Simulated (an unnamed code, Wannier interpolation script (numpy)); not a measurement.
**2H NiSe2 monolayer: spin Hall conductivity from Wannier functions**

Aim: the intrinsic spin Hall conductivity of 2H NiSe2 monolayer and its change with filling.

Method: PBE, plane waves, spinors with spin–orbit coupling; Wannier interpolation on the unnamed code's states.

### 1. Set-up

The cell holds 3 atoms: 1 Ni and 2 Se. Cell: a = 3.109 Å, b = 3.109 Å, c = 16.160 Å, α = 90.0°, β = 90.0°, γ = 120.0°. own sheet built from covalent radii, 13 A of vacuum; start for a relaxation. Vacuum lies along c.

 

### 2. Coarse relaxation

The built sheet is only a guess, so atoms and in-plane cell are relaxed first, cheaply: no spin–orbit coupling and a coarse mesh. The height of the cell is held.

input.yaml

```yaml
crystal:
  lattice:
    - [3.10856, 0.0, 0.0]
    - [-1.55428, 2.692092, 0.0]
    - [0.0, 0.0, 16.16]
  atoms:
    - { symbol: Ni, position: [0.0, 0.0, 0.5] }
    - { symbol: Se, position: [0.33333333, 0.66666667, 0.59777989] }
    - { symbol: Se, position: [0.33333333, 0.66666667, 0.40222011] }
kpoints:
  mp_grid: { grid: [6, 6, 1] }
scf:
  occupations: { method: fermi_dirac, width: 0.05 }
  max_iter: 100
hamiltonian:
  xc: pbe
relax:
  adjacent_minimum: "off"
  f_tol: 0.05
  max_steps: 40
  cell: { fix: [c, alpha, beta] }
```

Command:

```sh
> dft run input.yaml --threads 4 --pin off --max-ram 10240MiB --backend cpu --events-out ev --progress --plain --runs-dir out
```

Numbers of over 12 decimals in the logs are rounded to 6 here.

Log:

```text
Engine: dft, aarch64-unknown-linux-gnu
Pseudopotentials: kind: paw
Pseudopotential: Ni, paw, valence charge 18, recommended cutoff 420 eV (normal), Ni.paw
Pseudopotential: Se, paw, valence charge 16, recommended cutoff 420 eV (normal), Se.paw
Functional definition: PBE
  parameter kappa = 0.804
  parameter beta = 0.066725
  exchange = pbe_x(kappa = kappa, mu = beta*pi^2/3)
[...]
F+E_penalty+E_count = -16778.12093825 eV   max|allowed force component| = 9.776e-3 eV/Å   (the final SCF, on the basis selected at the relaxed cell)
  cell:  # Å, volume = 175.8336 Å³
    - [3.544582, 0, 0]
    - [-1.772291, 3.069698, 0]
    - [0, 0, 16.16]
  atoms:
    - { symbol: Ni, position: [3.7007434429898756e-17, 3.289549685743081e-17, 0.500000] }
    - { symbol: Se, position: [0.333333, 0.666667, 0.579557] }
    - { symbol: Se, position: [0.333333, 0.666667, 0.420443] }
[key lines of the parts left out:]
SCF converged after 10 iterations
Free energy (F): -16778.120938 eV
Fermi energy:    0.816013 eV
P = ⅓ Tr σ = -0.0154 GPa (-0.154 kbar)
```

Elapsed: 12 s, on 4 threads of Arm Neoverse V2, shared host; peak memory 0.45 GiB; 41 s of CPU time.

Step by step:

| step | energy less that of the first step (eV) | largest force component (eV/Å) | pressure (GPa) | volume (Å³) |
| --- | --- | --- | --- | --- |
| 1 | 0.0000 | 0.1790 | 2.56 | 135.24 |
| 2 | -0.2309 | 0.4255 | 0.38 | 148.74 |
| 3 | -0.3584 | 0.0635 | 0.06 | 162.90 |
| 4 | -0.3616 | 0.0153 | 0.04 | 165.64 |
| 5 | -0.3617 | 0.0048 | 0.00 | 165.92 |
| 6* | -0.3741 | 0.0016 | 0.16 | 165.92 |
| 7 | -0.3766 | 0.0232 | 0.03 | 168.35 |
| 8 | -0.3784 | 0.0377 | -0.02 | 171.12 |
| 9 | -0.3643 | 0.3075 | 0.14 | 184.17 |
| 10 | -0.3792 | 0.0349 | -0.02 | 172.54 |
| 11 | -0.3774 | 0.1040 | 0.09 | 180.07 |
| 12 | -0.3801 | 0.0278 | -0.03 | 174.78 |
| 13 | -0.3797 | 0.0681 | 0.14 | 176.91 |
| 14 | -0.3803 | 0.0094 | -0.01 | 175.83 |
| 15* | -0.3807 | 0.0098 | -0.02 | 175.83 |

Relaxation steps marked * repeat the geometry before them on a plane-wave basis chosen anew for their cell, so energy and pressure can jump there. Relaxation steps 9, 11, 13 were tried and not accepted.

Forces are held to the 12 operations that the run works with; a distortion that breaks them can't arise in this run.

| cell as run | before | after | change |
| --- | --- | --- | --- |
| a (Å) | 3.109 | 3.545 | +14.0 % |
| b (Å) | 3.109 | 3.545 | +14.0 % |

The atoms that moved most (Å, along periodic axes as changes of fractional coordinates times the final cell, across vacuum about the mean position):

| atom | dx | dy | dz | length |
| --- | --- | --- | --- | --- |
| Se2 | 0.000 | 0.000 | -0.294 | 0.294 |
| Se3 | 0.000 | 0.000 | 0.294 | 0.294 |

The relaxed structure:

```cif
data_structure
_symmetry_space_group_name_H-M 'P 1'
_symmetry_Int_Tables_number 1
_cell_length_a 3.5446
_cell_length_b 3.5446
_cell_length_c 16.1600
_cell_angle_alpha 90.000
_cell_angle_beta 90.000
_cell_angle_gamma 120.000
_cell_volume 175.83
loop_
_atom_site_label
_atom_site_type_symbol
_atom_site_fract_x
_atom_site_fract_y
_atom_site_fract_z
_atom_site_occupancy
Ni1 Ni 0.00000 0.00000 0.50000 1
Se2 Se 0.33333 0.66667 0.57956 1
Se3 Se 0.33333 0.66667 0.42044 1
```

### 3. Relaxation

A finer mesh and a tighter force limit carry the relaxation on; a new start also renews the basis for the changed cell.

input.yaml

```yaml
crystal:
  lattice:
    - [3.5445817519, 0.0, 0.0]
    - [-1.772290876, 3.0696978429, 0.0]
    - [0.0, 0.0, 16.16]
  atoms:
    - { symbol: Ni, position: [0.0, 0.0, 0.5] }
    - { symbol: Se, position: [0.3333333333, 0.6666666667, 0.5795574469] }
    - { symbol: Se, position: [0.3333333333, 0.6666666667, 0.4204425531] }
kpoints:
  mp_grid: { grid: [8, 8, 1] }
scf:
  occupations: { method: fermi_dirac, width: 0.05 }
  max_iter: 100
hamiltonian:
  xc: pbe
relax:
  adjacent_minimum: "off"
  f_tol: 0.01
  max_steps: 60
  cell: { fix: [c, alpha, beta] }
```

Log:

```text
[...]
Crystal: 3 atoms, lattice volume = 175.834 Å³
Basis set: ecut = 420 eV, 3421 PW (Γ), exchange–correlation on 48×48×240 points (8 copies of the dense FFT grid, shifted against one another)
Bands: 30, of which v1, the nominal top of the filled ones, is band 25 counted from 1 (24 counted from 0)
Symmetry: 12 space group operations
[...]
k-points: 10 of 64 (time reversal used)
[...]
P = ⅓ Tr σ = -0.0009 GPa (-0.009 kbar)
--- Relaxed structure (3 steps of the walk, 3 accepted, 1 SCFs on fresh bases) ---
[...]
cell:  # Å, volume = 172.8941 Å³
    - [3.514828, 2.8625167956205344e-11, 0.0]
    - [-1.757414, 3.043931, 0.0]
    - [0.0, 0.0, 16.16]
  atoms:
    - { symbol: Ni, position: [0.0, -2.878355989888597e-17, 0.500000] }
    - { symbol: Se, position: [0.333333, 0.666667, 0.580687] }
    - { symbol: Se, position: [0.333333, 0.666667, 0.419313] }
[key lines of the parts left out:]
SCF converged after 7 iterations
Free energy (F): -16778.132734 eV
Fermi energy:    0.819173 eV
```

Wall time 3.8 s (4 threads); peak memory 0.45 GiB.

Step by step:

| step | energy less that of the first step (eV) | largest force component (eV/Å) | pressure (GPa) | volume (Å³) |
| --- | --- | --- | --- | --- |
| 1 | 0.0000 | 0.0462 | -0.09 | 175.83 |
| 2 | -0.0016 | 0.0308 | -0.05 | 174.75 |
| 3 | -0.0027 | 0.0037 | 0.00 | 172.89 |
| 4* | -0.0025 | 0.0037 | 0.00 | 172.89 |

Relaxation steps marked * repeat the geometry before them on a plane-wave basis chosen anew for their cell, so energy and pressure can jump there.

Forces are held to the 12 operations that the run works with; a distortion that breaks them can't arise in this run.

| cell as run | before | after | change |
| --- | --- | --- | --- |
| a (Å) | 3.545 | 3.515 | -0.8 % |
| b (Å) | 3.545 | 3.515 | -0.8 % |

The atoms that moved most (Å, along periodic axes as changes of fractional coordinates times the final cell, across vacuum about the mean position):

| atom | dx | dy | dz | length |
| --- | --- | --- | --- | --- |
| Se2 | 0.000 | 0.000 | 0.018 | 0.018 |
| Se3 | 0.000 | 0.000 | -0.018 | 0.018 |

Final coordinates:

```cif
data_structure
_symmetry_space_group_name_H-M 'P 1'
_symmetry_Int_Tables_number 1
_cell_length_a 3.5148
_cell_length_b 3.5148
_cell_length_c 16.1600
_cell_angle_alpha 90.000
_cell_angle_beta 90.000
_cell_angle_gamma 120.000
_cell_volume 172.89
loop_
_atom_site_label
_atom_site_type_symbol
_atom_site_fract_x
_atom_site_fract_y
_atom_site_fract_z
_atom_site_occupancy
Ni1 Ni 0.00000 0.00000 0.50000 1
Se2 Se 0.33333 0.66667 0.58069 1
Se3 Se 0.33333 0.66667 0.41931 1
```

### 4. The state with spin–orbit coupling

A spin Hall current needs spin–orbit coupling here, so the states are spinors from the start. The run fixes the density and the energy scale for the windows of the Wannier step. A path through the zone is solved too, as a test for the model.

input.yaml

```yaml
crystal:
  lattice:
    - [3.5148284144, 0.0, 0.0]
    - [-1.7574142072, 3.0439306968, 0.0]
    - [0.0, 0.0, 16.16]
  atoms:
    - { symbol: Ni, position: [0.0, 0.0, 0.5] }
    - { symbol: Se, position: [0.3333333333, 0.6666666667, 0.5806872044] }
    - { symbol: Se, position: [0.3333333333, 0.6666666667, 0.4193127956] }
kpoints:
  mp_grid: { grid: [7, 7, 1] }
  band_path:
    path:
      - [0.0, 0.0, 0.0]
      - [0.5, 0.0, 0.0]
      - [0.3333333333, 0.3333333333, 0.0]
      - [0.0, 0.0, 0.0]
    npoints: 15
scf:
  occupations: { method: fermi_dirac, width: 0.05 }
  n_extra_bands: 8
  max_iter: 120
  mixing: { preconditioner: kerker_dos }
hamiltonian:
  xc: pbe
magnetization:
  noncollinear: true
  spin_orbit: true
output:
  write_bands: true
  eigenvalues: true
checkpoint:
  write: ck
```

Log:

```text
[...]
non-collinear run that drives no moment, with spin-orbit: no starting moment large enough to seed its density (crystal.atoms[].spin), no starting occupations that ask for one, no magnetisation constraint and no magnetic field, so the semilocal B_xc is pinned to zero
Crystal: 3 atoms, lattice volume = 172.894 Å³
Basis set: ecut = 420 eV, 3349 PW (Γ)
Bands: 58, of which v1, the nominal top of the filled ones, is band 50 counted from 1 (49 counted from 0)
Symmetry: 12 space group operations + 12 with time reversal
[...]
k-points: 8 of 49 (time reversal used)
Projection manifold: j_resolved (fully-relativistic pseudo-atomic orbitals)
[...]
spin=Noncollinear: DOS-adaptive Kerker preconditioning applied to the charge; magnetization (m_x, m_y, m_z) channels mix plain (no charge-response kernel on spin).
SCF iter   1: F=—  HF=-16780.642750 eV  |F-HF|=—  |Δ(HF+E_count)|=         —  Δρ=9.24e-2  dr2=1.58e1  dr2_m=0.00e0 (ungated)  ethr=3.10e-3  |M|=0.00e0 ∫|m|=0.00e0 μB  |m|>n=0.0e0 m-floor=0.0e0 τ_xc=0.0e0  β_m=0.30  ⟨swp⟩=14.6  Hψ=2427  notcnv=0
[...]
SCF iter  19: F=-16778.778562 eV  HF=-16778.778561 eV  |F-HF|=1.84e-7  |Δ(HF+E_count)|=   3.91e-6  Δρ=9.78e-7  dr2=2.65e-9  dr2_m=0.00e0 (ungated)  ethr=7.54e-11  |M|=0.00e0 ∫|m|=0.00e0 μB  |m|>n=0.0e0 m-floor=0.0e0 τ_xc=0.0e0  ⟨swp⟩=4.5  Hψ=1364  notcnv=0
SCF 1 converged in 19 iterations: F = -16778.778562 eV  dr2 = 2.65e-9
[...]
NSCF: frozen V_eff on 46 k-points
SCF converged after 19 iterations
an eigenvalue changed by more than its tolerance at an iteration that met the thresholds in force, so the SCF went on 1 time: the last check found none over its tolerance
Magnetization: |M| = 0.0000 μB,  M = (+0.0000, +0.0000, +0.0000) μB
Absolute magnetization: 0.0000 μB (∫|m|)
  site 0: m = (+0.0000, +0.0000, +0.0000) μB, |m| = 0.0000 μB  (R = 0.99 Å)
  site 1: m = (+0.0000, +0.0000, +0.0000) μB, |m| = 0.0000 μB  (R = 0.99 Å)
  site 2: m = (+0.0000, +0.0000, +0.0000) μB, |m| = 0.0000 μB  (R = 0.99 Å)
Free energy (F): -16778.778562 eV
[...]
Internal energy: -16778.756025 eV  (E = F + TS)
E sigma→0 (E₀):  -16778.767293 eV
Entropy (-TS):   -0.022537 eV (-7.512 meV/atom)
Fermi energy:    0.850391 eV
[...]
--- Band table (eV; the first three rows and the last of 8) ---
  k-point 0: bands = [... 46 lower, 1.3671, 1.3671, 1.4712, 1.4712, 1.5521, 1.5521, 1.8741, 1.8741, ... 4 higher]
  k-point 1: bands = [... 46 lower, 0.5470, 0.5470, 0.8999, 0.8999, 1.0105, 1.0105, 1.7471, 1.7471, ... 4 higher]
  k-point 2: bands = [... 46 lower, -0.2545, -0.2545, 0.1683, 0.1683, 1.2700, 1.2700, 1.7601, 1.7601, ... 4 higher]
  k-point 7: bands = [... 46 lower, -1.2012, -1.1034, -0.2887, -0.1342, 0.7700, 0.8036, 2.1727, 2.1935, ... 4 higher]
```

The job ended after 23 s (4 threads; peak memory 1.1 GiB; 85 s of CPU time).

Numbers from this step:

```
Fermi energy : 0.8504 eV
```

The run, held to time reversal, converged; its Fermi energy lies at 0.85 eV on this program's zero.

### 5. Topological invariants

The run restarts from the converged density, follows the filled states over planes of the zone, and reads parities where the symmetry of the state allows it.

input.yaml, the sections that differ from step 4:

```yaml
kpoints:
  mp_grid: { grid: [7, 7, 1] }
checkpoint:
  read: ck
output:
  topological_invariants: true
# crystal, scf, hamiltonian, magnetization: as in step 4
```

Log:

```text
[...]
Crystal: 3 atoms, lattice volume = 172.894 Å³
Basis set: ecut = 420 eV, 3349 PW (Γ)
Bands: 58, of which v1, the nominal top of the filled ones, is band 50 counted from 1 (49 counted from 0)
Symmetry: 12 space group operations + 12 with time reversal
[...]
k-points: 8 of 49 (time reversal used)
[...]
smallest direct gap kept (no minimum is searched for): 0.0036 eV, known to 4.1e-4 eV, at k = (0.0586, 0.0592, 0.0000) in reciprocal vectors
  plane       ν
  k3 = 0      –   in a cell that reaches it, or an image of one, bands 50 and 51 are not found separated: smallest gap kept 0.0036 eV, known to 4.9e-4 eV, at k = (0.1177, 0.9408, 0.0000) in reciprocal vectors
[key lines of the parts left out:]
Converged-ψ floor refinement (derivative, response, wavefunction or occupation consumer): ⟨swp⟩=5.8  Hψ=2962  notcnv=0
SCF converged after 3 iterations
Magnetization: |M| = 0.0000 μB,  M = (+0.0000, +0.0000, +0.0000) μB
Free energy (F): -16778.778562 eV
Fermi energy:    0.850385 eV
```

The job ended after 32 s (4 threads; peak memory 1.9 GiB; 2 min of CPU time).

Planes of the zone:

| normal | place | result |
| --- | --- | --- |
| b3 | centre | bands touch or are unresolved |

The lowest 50 bands and the next ones touch, or come too close for this mesh to tell, so no index of the whole zone is read.

### 6. Wannier functions

The dense sums are done on a tight-binding model made from this coarse mesh. The frozen window covers the Fermi energy, where the model has to be best; the outer window reaches high to give the trial orbitals states to project on.

Trial orbitals: Ni 4s, Ni 3d, Se 4s and Se 4p (28 spinor functions). The windows are counted from the Fermi energy of the run before: outer to 10.1 eV above it, frozen to 3.0 eV.

Changes to input.yaml since step 5:

```diff
@@ -24,2 +24,10 @@
 output:
-  topological_invariants: true
+  wannier:
+    kmesh: [5, 5, 1]
+    projections:
+      - { species: Ni, l: s, shell: 4 }
+      - { species: Ni, l: d, shell: 3 }
+      - { species: Se, l: s, shell: 4 }
+      - { species: Se, l: p, shell: 4 }
+    seedname: w
+    disentanglement: { window: [-14.94, 10.91], frozen_window: [-14.94, 3.85] }
```

Log:

```text
[...]
Crystal: 3 atoms, lattice volume = 172.894 Å³
Basis set: ecut = 420 eV, 3349 PW (Γ)
Bands: 58, of which v1, the nominal top of the filled ones, is band 50 counted from 1 (49 counted from 0)
Symmetry: 12 space group operations + 12 with time reversal
[...]
k-points: 8 of 49 (time reversal used)
Projection manifold: j_resolved (fully-relativistic pseudo-atomic orbitals)
[...]
SCF iter   3: F=-16778.778562 eV  HF=-16778.778561 eV  |F-HF|=1.20e-7  |Δ(HF+E_count)|=   2.16e-8  Δρ=6.89e-7  dr2=9.63e-10  dr2_m=0.00e0 (ungated)  ethr=3.30e-12  |M|=0.00e0 ∫|m|=0.00e0 μB  |m|>n=0.0e0 m-floor=0.0e0 τ_xc=0.0e0  ⟨swp⟩=1.8  Hψ=1069  notcnv=0
SCF 1 converged in 3 iterations: F = -16778.778562 eV  dr2 = 9.63e-10
[...]
WARN: eigensolver did not converge (k=0): 4 band(s) unlocked after 20 sweeps at ethr=2.28e-12 eV (storage-precision floor; scheduled 1.00e-12 eV) (lowest unlocked band 54, counted from 0; max residual 7.88e-4 eV among the unlocked bands, 7.88e-4 eV over every band; other slots of this pass that fall short are told together in one closing line; warning suppressed until the next SCF loop or pass starts)
WARN: eigensolver did not converge in 7 slots of this pass, the one above among them; of largest residual over every band (k=6): 4 band(s) unlocked (lowest unlocked band 54, counted from 0; max residual 1.64e-2 eV among the unlocked bands, 1.64e-2 eV over every band); of lowest unlocked band (k=0): band 54
the Wannier pass solved 8 of the 25 points of its mesh, and has the states at the others by symmetry: states obtained by the crystal's operations at points that were solved too leave a residual of 5.59e-13 eV (read by the count's bands and the next), within 1.11e-5 eV
[...]
SCF converged after 3 iterations
Magnetization: |M| = 0.0000 μB,  M = (+0.0000, +0.0000, +0.0000) μB
Absolute magnetization: 0.0000 μB (∫|m|)
  site 0: m = (+0.0000, +0.0000, +0.0000) μB, |m| = 0.0000 μB  (R = 0.99 Å)
  site 1: m = (+0.0000, +0.0000, +0.0000) μB, |m| = 0.0000 μB  (R = 0.99 Å)
  site 2: m = (+0.0000, +0.0000, +0.0000) μB, |m| = 0.0000 μB  (R = 0.99 Å)
Free energy (F): -16778.778562 eV
[...]
Internal energy: -16778.756025 eV  (E = F + TS)
E sigma→0 (E₀):  -16778.767293 eV
Entropy (-TS):   -0.022537 eV (-7.512 meV/atom)
Fermi energy:    0.850385 eV
[...]
--- Band table (eV; the first three rows and the last of 8) ---
  k-point 0: bands = [... 46 lower, 1.3671, 1.3671, 1.4712, 1.4712, 1.5521, 1.5521, 1.8741, 1.8741, ... 4 higher]
  k-point 1: bands = [... 46 lower, 0.5470, 0.5470, 0.8999, 0.8999, 1.0105, 1.0105, 1.7471, 1.7471, ... 4 higher]
  k-point 2: bands = [... 46 lower, -0.2545, -0.2545, 0.1683, 0.1683, 1.2700, 1.2700, 1.7601, 1.7601, ... 4 higher]
  k-point 7: bands = [... 46 lower, -1.2013, -1.1035, -0.2887, -0.1342, 0.7700, 0.8036, 2.1727, 2.1935, ... 4 higher]
```

Run time: 16 s. Hardware: 4 threads; peak memory 1 GiB.

The run warns that some states missed the solver's threshold; the test on the path below shows whether that reached the model.

The run wrote the overlaps, projections and energies for the next step.

[end of part 1 of 2]

[Logs and program files are shortened in this print: banners, set-up blocks, solver, clock and traceback lines can be left out without a mark of their own.]

[Logs are printed without paths, hosts, clocks, repeated set-up lines and the standing remarks that a program may print on its own settings, such as how far it seeks lower states.]

[Hosts, paths, dates, database ids (printed as entryN), source tags and the programs' standing remarks are cut or masked in the printed files.]

[Where a cell is said to come from a database of computed structures, the database is the Materials Project.]

[Lattice constants of own cells that a recipe calls measured were typed without a cited source.]
